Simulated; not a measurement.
**Rb2TcF6 (started from the K2PtCl6 type) (Fm-3m): how robust is the cRPA U?**

Wanted: the sensitivity and cost of U and J for Rb2TcF6 (started from the K2PtCl6 type) (Fm-3m).

Method: constrained RPA on PBEsol, plane waves, PAW.

The structure was built from a prototype and need not be the compound's stable phase.

### 1. Set-up

The structure is cubic, space group Fm-3m (No. 225). Conventional cell: a = 8.593 Å, b = 8.593 Å, c = 8.593 Å, α = 90.00°, β = 90.00°, γ = 90.00°. Nearest to Rb lie 12 F at 3.05 Å. Tc has 6 F at 1.93 Å nearest. F has 1 Tc at 1.93 Å and 4 Rb at 3.05 Å nearest. Farther neighbours and most contacts between anions are not listed.

The structure was relaxed with PBEsol. The structure type comes from a generator and need not be one that this composition takes. The structure was generated from a model, not taken from a measurement. The runs that relaxed it are not among those shown. The program's search for lower electronic states was switched off, so nothing shows that the state found is the lowest. The default PAW set here is soft_2. Its files were made with PBE.

### 2. Base: Tc t2g, bands v2 to c1, 4×4×4 mesh, medium accuracy

Constrained RPA screens the interaction with every transition except those inside the target bands, which a later many-body model would treat itself.

input.yaml reads:

```yaml
crystal:
  lattice:
    - [4.29651174, 0.0, 4.29651174]
    - [4.29651174, 4.29651174, 0.0]
    - [0.0, 4.29651174, 4.29651174]
  atoms:
    - { symbol: Rb, position: [0.25, 0.25, 0.25] }
    - { symbol: Rb, position: [0.75, 0.75, 0.75] }
    - { symbol: Tc, position: [0.0, 0.0, 0.0] }
    - { symbol: F, position: [0.2250986423, 0.2250986423, 0.7749013577] }
    - { symbol: F, position: [0.7749013577, 0.7749013577, 0.2250986423] }
    - { symbol: F, position: [0.2250986423, 0.7749013577, 0.2250986423] }
    - { symbol: F, position: [0.7749013577, 0.2250986423, 0.7749013577] }
    - { symbol: F, position: [0.7749013577, 0.2250986423, 0.2250986423] }
    - { symbol: F, position: [0.2250986423, 0.7749013577, 0.7749013577] }
kpoints:
  mp_grid: { grid: [8, 8, 8] }
hamiltonian:
  xc: pbesol
scf:
  occupations: { method: gaussian, width: 0.08 }
  n_extra_bands: 19
  max_iter: 150
  lower_state_search: "off"
output:
  crpa:
    kmesh: [4, 4, 4]
    target_bands: [v2, c1]
    projections: [{ species: Tc, l: d, shell: 4, orbitals: [dxz, dyz, dxy] }]
  local_orbitals:
    kmesh: [8, 8, 8]
    orbitals: [{ species: Tc, l: d, shell: 4, orbitals: [dxz, dyz, dxy] }]
    window: { bands: [v2, c1] }
    seedname: lo
```

Started as:

```
$ dft run input.yaml --threads 4 --pin off --max-ram 14745MiB --backend cpu --events-out ev --progress --plain --runs-dir out
```

Numbers of over 12 decimals in the logs are rounded to 6 here.

What it wrote:

```text
scf.n_extra_bands = 19 over 38 filled bands (N_el = 75.0): the run solves 57 bands
Engine: dft, aarch64-unknown-linux-gnu
Pseudopotentials: kind: paw
Pseudopotential: Rb, paw, valence charge 9, recommended cutoff 420 eV (normal), Rb.paw
Pseudopotential: Tc, paw, valence charge 15, recommended cutoff 500 eV (normal), Tc.paw
Pseudopotential: F, paw, valence charge 7, recommended cutoff 420 eV (normal), F.paw
Functional definition: PBEsol
  exchange = pbesol_x
  correlation = pbesol_c
Crystal: 9 atoms, lattice volume = 158.627 Å³
Basis set: ecut = 500 eV, 4015 PW (Γ)
Bands: 57, of which v1, the nominal top of the filled ones, is band 38 counted from 1 (37 counted from 0)
Symmetry: 48 space group operations
Space group: Fm-3m (ITA 225), of the structure as read, at distance tolerance 5.4e-5 Å
k-points: 29 of 512
Non-local potential: Rb, projectors of the file, l = 0: 3, l = 1: 2, l = 2: 2
Non-local potential: Tc, projectors of the file, l = 0: 3, l = 1: 3, l = 2: 2, l = 3: 2
Non-local potential: F, projectors of the file, l = 0: 2, l = 1: 2, l = 2: 1
PAW form: soft (Blöchl's): semilocal exchange-correlation on the pseudo side does not see the compensation charge
PAW frozen core: Rb, regenerated for the run's functional, and the local potential with it (the file was generated under x = pbe(κ = 0.804, μ = 0.219515), c = pbe(β = 0.066725))
PAW frozen core: Tc, regenerated for the run's functional, and the local potential with it (the file was generated under x = pbe(κ = 0.804, μ = 0.219515), c = pbe(β = 0.066725))
PAW frozen core: F, regenerated for the run's functional, and the local potential with it (the file was generated under x = pbe(κ = 0.804, μ = 0.219515), c = pbe(β = 0.066725))
PAW one-centre angular grid: Rb, 110 points (default); XC on 64 Gauss nodes
PAW one-centre angular grid: Tc, 590 points (default); XC on 64 Gauss nodes
PAW one-centre angular grid: F, 110 points (default); XC on 64 Gauss nodes
Initial density: superposition of atomic densities (chi_scale 0.1, normalization cell, long waves kept (reshape's long-wave potential 0.01 eV rms))
Initial wavefunctions: pseudopotential atomic-orbital guess
Functional: x = pbesol(κ = 0.804, μ = 0.123457), c = pbesol(β = 0.046)
SCF iter   1: F=—  HF=-16590.732789 eV  |F-HF|=—  |Δ(HF+E_count)|=         —  Δρ=1.81e-1  dr2=5.82e1  ethr=3.10e-3  ⟨swp⟩=6.1  Hψ=7224  notcnv=0  defer=180
preconditioner: auto → LDOS  [metal: Δε(μ)=0.003 eV  Ē_g=15.343 eV  σ=0.080 eV  W_gap=0.02  n_scr=26 (ndim 8)  ℏωp=23.4 eV  f_vac=0.055  D(μ)=18.44/eV (n_scr^D=258)  β→1.0]
SCF iter   2: F=—  HF=-16582.994403 eV  |F-HF|=—  |Δ(HF+E_count)|=    7.74e0  Δρ=1.06e-1  dr2=2.21e1  ethr=3.10e-3  ⟨swp⟩=3.8  Hψ=3377  notcnv=0  defer=318
[...]
SCF iter  11: F=-16579.270488 eV  HF=-16579.270488 eV  |F-HF|=4.37e-9  |Δ(HF+E_count)|=   1.23e-7  Δρ=2.75e-6  dr2=8.47e-9  ethr=1.33e-10  ⟨swp⟩=11.4  Hψ=7768  notcnv=0
SCF 1 converged in 11 iterations: F = -16579.270488 eV  dr2 = 8.47e-9
[...]
NSCF: frozen V_eff on 32 k-points
NSCF: frozen V_eff on 8 k-points
[...]
cRPA screening: q 1/64
cRPA screening: q 2/64
cRPA screening: q 10/64 (q-point 3)
cRPA screening: q 14/64 (q-point 6)
cRPA screening: q 20/64 (q-point 7)
cRPA screening: q 44/64 (q-point 8)
cRPA screening: q 56/64 (q-point 11)
cRPA screening: q 59/64 (q-point 28)
SCF converged after 11 iterations
Free energy (F): -16579.270488 eV
Harris-Foulkes:  -16579.270488 eV  (|F-HF|=4.37e-9)
Internal energy: -16579.160578 eV  (E = F + TS)
E sigma→0 (E₀):  -16579.215533 eV
Entropy (-TS):   -0.109910 eV (-12.212 meV/atom)
Fermi energy:    5.288955 eV
--- Per-component energies (eV) ---
  E_band       = -690.251240
  E_kinetic    = 2237.370999
  E_local      = -7829.459296  (includes V_loc(G=0)·N_el)
  E_nonlocal   = 1083.597900
  E_hartree    = 2789.837178
  E_xc         = -964.153912
  E_vxc        = -1169.536388  (∫ρ·V_xc dr)
  E_paw        = -9519.279841  (= ΣΔE_a)
  E_vpaw       = -591.907271  (= ΣTr[D̂ρ^β])
  E_aug_tail   = 0.005907  (compensation charges beyond the density's cutoff)
  E_ewald      = -4377.808354
  E_core_change = 0.728842  (= ΣΔE_core)
  E_smearing   = -0.109910  (= −TS)
  E_closure    = 0.000000  (closes the sum)
  Σ components = -16579.270488   (vs F -16579.270488, Δ=0.00e0)
--- Band table (eV; the first three rows and the last of 29) ---
  k-point 0: bands = [... 34 lower, 1.0882, 1.0882, 5.2340, 5.2340, 5.2340, 8.7011, 8.8342, 8.8342, ... 15 higher]
  k-point 1: bands = [... 34 lower, 1.0701, 1.0761, 5.2391, 5.2439, 5.2439, 8.8185, 8.8185, 8.8785, ... 15 higher]
  k-point 2: bands = [... 34 lower, 1.0242, 1.0448, 5.2504, 5.2666, 5.2666, 8.7823, 8.7823, 9.3673, ... 15 higher]
  k-point 28: bands = [... 34 lower, 0.9774, 0.9774, 5.2789, 5.2789, 5.3662, 8.4806, 8.7919, 11.4923, ... 15 higher]
--- cRPA (band scheme, projected local orbitals): target bands 37..39 (1-based), 3 Wannier function(s), 4×4×4 mesh, 78 bands' worth read of 83 solved, ecut_chi 136.0 eV, v(q+G=0) probe_charge, pair densities all_electron ---
  bands read: the sum over 78 bands ends inside a degenerate multiplet in 15 slots, whose members it reads at an even weight; the widest, k=0: bands 77 to 79 (counted from 1) at 2/3 each
  χ-basis size per q: N_G = 537..588
  window electrons = 3.0000, filled by tetrahedron_uncorrected; constrained ε̄⁻¹(q = 0, 0) head = 0.462408; min gauge Gram eig = 0.7367
  Kanamori averages over each shell's own Wannier functions (sites counted from 0, functions from 1):
    Site 2, 4D, 3 of 5 d orbitals (Wannier functions 1, 2, 3; wannier90's mr 2, 3, 5):
      screened: U = 5.6493 eV, U' = 4.8888 eV, J = 0.3358 eV
      screened, to within: U = 1.9e-2 eV, U' = 1.9e-2 eV, J = 4.5e-4 eV
      bare: V = 13.1982 eV, V' = 12.1054 eV, J = 0.4646 eV
  Hermiticity witness max|P − P†| over intra, direct and exchange elements: 2.66e-15 eV (screened), 3.23e-25 eV (bare)
  Reality witness max|Im| over intra, direct and exchange elements: 8.41e-20 eV (screened), 5.81e-19 eV (bare)
```

Elapsed: 2.9 min, on 4 threads of Arm Neoverse V2, shared host; peak memory 1.2 GiB.

This step gave:

```
U                                                 : 5.649 eV
U prime (inter-orbital)                           : 4.889 eV
J                                                 : 0.3358 eV
bare V                                            : 13.20 eV
bare J                                            : 0.4646 eV
stated bound on U                                 : 0.01900 eV
U over bare V                                     : 0.4280
electrons in the window                           : 3.000
head of the constrained inverse dielectric matrix : 0.4624
least eigenvalue of the projection's overlap      : 0.7367
target functions                                  : 3
bands in the sums                                 : 78
r.m.s. miss of the model bands                    : 1.92e-6 eV
width of the target bands                         : 0.1712 eV
weight of the projected orbitals in the window    : 0.7404
```

On the Tc t2g shell, screening brings the on-site interaction from 13.2 eV down to U = 5.65 eV.

### 3. Changed: 2×2×2 mesh

input.yaml, as its differences from that of step 2:

```diff
@@ -26,9 +26,4 @@
   crpa:
-    kmesh: [4, 4, 4]
+    kmesh: [2, 2, 2]
     target_bands: [v2, c1]
     projections: [{ species: Tc, l: d, shell: 4, orbitals: [dxz, dyz, dxy] }]
-  local_orbitals:
-    kmesh: [8, 8, 8]
-    orbitals: [{ species: Tc, l: d, shell: 4, orbitals: [dxz, dyz, dxy] }]
-    window: { bands: [v2, c1] }
-    seedname: lo
```

What it wrote:

```text
[...]
Crystal: 9 atoms, lattice volume = 158.627 Å³
Basis set: ecut = 500 eV, 4015 PW (Γ)
Bands: 57, of which v1, the nominal top of the filled ones, is band 38 counted from 1 (37 counted from 0)
Symmetry: 48 space group operations
[...]
k-points: 29 of 512
[...]
SCF iter   1: F=—  HF=-16590.732789 eV  |F-HF|=—  |Δ(HF+E_count)|=         —  Δρ=1.81e-1  dr2=5.82e1  ethr=3.10e-3  ⟨swp⟩=6.1  Hψ=7224  notcnv=0  defer=180
[...]
SCF iter  11: F=-16579.270488 eV  HF=-16579.270488 eV  |F-HF|=4.37e-9  |Δ(HF+E_count)|=   1.23e-7  Δρ=2.75e-6  dr2=8.47e-9  ethr=1.33e-10  ⟨swp⟩=11.4  Hψ=7768  notcnv=0
SCF 1 converged in 11 iterations: F = -16579.270488 eV  dr2 = 8.47e-9
[...]
NSCF: frozen V_eff on 3 k-points
[...]
cRPA screening: q 1/8
cRPA screening: q 2/8
cRPA screening: q 6/8 (q-point 4)
SCF converged after 11 iterations
Free energy (F): -16579.270488 eV
[...]
Internal energy: -16579.160578 eV  (E = F + TS)
E sigma→0 (E₀):  -16579.215533 eV
Entropy (-TS):   -0.109910 eV (-12.212 meV/atom)
Fermi energy:    5.288955 eV
[...]
--- Band table (eV; the first three rows and the last of 29) ---
  k-point 0: bands = [... 34 lower, 1.0882, 1.0882, 5.2340, 5.2340, 5.2340, 8.7011, 8.8342, 8.8342, ... 15 higher]
  k-point 1: bands = [... 34 lower, 1.0701, 1.0761, 5.2391, 5.2439, 5.2439, 8.8185, 8.8185, 8.8785, ... 15 higher]
  k-point 2: bands = [... 34 lower, 1.0242, 1.0448, 5.2504, 5.2666, 5.2666, 8.7823, 8.7823, 9.3673, ... 15 higher]
  k-point 28: bands = [... 34 lower, 0.9774, 0.9774, 5.2789, 5.2789, 5.3662, 8.4806, 8.7919, 11.4923, ... 15 higher]
[...]
χ-basis size per q: N_G = 537..588
[...]
Site 2, 4D, 3 of 5 d orbitals (Wannier functions 1, 2, 3; wannier90's mr 2, 3, 5):
      screened: U = 5.6927 eV, U' = 4.9320 eV, J = 0.3359 eV
      screened, to within: U = 2.0e-2 eV, U' = 2.0e-2 eV, J = 4.8e-4 eV
      bare: V = 13.2702 eV, V' = 12.1777 eV, J = 0.4646 eV
[...]
```

It took 19 s on 4 threads; peak memory 0.89 GiB.

This step gave:

```yaml
u: 5.693 eV
u_prime_inter_orbital: 4.932 eV
j: 0.3359 eV
bare_v: 13.27 eV
bare_j: 0.4646 eV
stated_bound_on_u: 0.01956 eV
u_over_bare_v: 0.4290
electrons_in_the_window: 3.000
head_of_the_constrained_inverse_dielectric_matrix: 0.4615
least_eigenvalue_of_the_projection_s_overlap: 0.7367
target_functions: 3
bands_in_the_sums: 78
width_of_the_target_bands: 0.1712 eV
weight_of_the_projected_orbitals_in_the_window: 0.7404
```

On the Tc t2g shell, screening brings the on-site interaction from 13.3 eV down to U = 5.69 eV.

### 4. Changed: smooth pair densities

input.yaml, as its differences from that of step 3:

```diff
@@ -26,4 +26,5 @@
   crpa:
-    kmesh: [2, 2, 2]
+    kmesh: [4, 4, 4]
     target_bands: [v2, c1]
     projections: [{ species: Tc, l: d, shell: 4, orbitals: [dxz, dyz, dxy] }]
+    pair_densities: pseudo
```

What it wrote:

```text
[...]
Crystal: 9 atoms, lattice volume = 158.627 Å³
Basis set: ecut = 500 eV, 4015 PW (Γ)
Bands: 57, of which v1, the nominal top of the filled ones, is band 38 counted from 1 (37 counted from 0)
Symmetry: 48 space group operations
[...]
k-points: 29 of 512
[...]
χ-basis size per q: N_G = 537..588
[...]
Site 2, 4D, 3 of 5 d orbitals (Wannier functions 1, 2, 3; wannier90's mr 2, 3, 5):
      screened: U = 5.6566 eV, U' = 4.8879 eV, J = 0.3396 eV
      screened, to within: U = 2.2e-3 eV, U' = 2.2e-3 eV, J = 8.5e-5 eV
      screened, sum over states alone: U = 6.0997 eV, U' = 5.1818 eV, J = 0.3948 eV
      bare: V = 13.1982 eV, V' = 12.1054 eV, J = 0.4646 eV
[...]
[key lines of the parts left out:]
SCF converged after 11 iterations
Free energy (F): -16579.270488 eV
Fermi energy:    5.288955 eV
```

Wall time 4.2 min (4 threads); peak memory 1.1 GiB; 16 min of CPU time.

This step gave:

```
U                                                 : 5.657 eV
U prime (inter-orbital)                           : 4.888 eV
J                                                 : 0.3396 eV
bare V                                            : 13.20 eV
bare J                                            : 0.4646 eV
stated bound on U                                 : 0.002167 eV
U over bare V                                     : 0.4286
electrons in the window                           : 3.000
head of the constrained inverse dielectric matrix : 0.4626
least eigenvalue of the projection's overlap      : 0.7367
target functions                                  : 3
bands in the sums                                 : 78
width of the target bands                         : 0.1712 eV
weight of the projected orbitals in the window    : 0.7404
```

On the Tc t2g shell, screening brings the on-site interaction from 13.2 eV down to U = 5.66 eV.

### 5. Changed: sums over states on smooth products

input.yaml, as its differences from that of step 4:

```diff
@@ -29,2 +29,5 @@
     projections: [{ species: Tc, l: d, shell: 4, orbitals: [dxz, dyz, dxy] }]
+    accuracy: sum_over_states
     pair_densities: pseudo
+    n_empty_bands: 76
+    ecut_chi: 136
```

What it wrote:

```text
[...]
Crystal: 9 atoms, lattice volume = 158.627 Å³
Basis set: ecut = 500 eV, 4015 PW (Γ)
Bands: 57, of which v1, the nominal top of the filled ones, is band 38 counted from 1 (37 counted from 0)
Symmetry: 48 space group operations
[...]
k-points: 29 of 512
[...]
χ-basis size per q: N_G = 537..588
[...]
U and J over all bands: no bound (output.crpa.accuracy: sum_over_states); those below are of the sums over the bands read on the sphere of ecut_chi alone
[...]
Site 2, 4D, 3 of 5 d orbitals (Wannier functions 1, 2, 3; wannier90's mr 2, 3, 5):
      screened: U = 5.8609 eV, U' = 4.9610 eV, J = 0.3886 eV
      bare: V = 13.1982 eV, V' = 12.1054 eV, J = 0.4646 eV
[...]
[key lines of the parts left out:]
SCF converged after 11 iterations
Free energy (F): -16579.270488 eV
Fermi energy:    5.288955 eV
```

Wall time 25 s (4 threads); peak memory 1 GiB; 95 s of CPU time.

This variant gives U = 5.86 eV against 5.65 eV. It is a finite sum over empty states with no bound on its error and stays out of the table below.

(Part 1 of 2 ends here.)

[Paths, hosts, dates, memory and timing lines, banners, echoed tables and standing remarks are left out of the program output.]

[Logs are printed without paths, hosts, clocks, repeated set-up lines and the standing remarks that a program may print on its own settings, such as how far it seeks lower states.]

[Runs of the session that timed out or met a known fault of the program may be left out.]

[Hosts, paths, dates, database ids (printed as entryN), source tags and the programs' standing remarks are cut or masked in the printed files.]
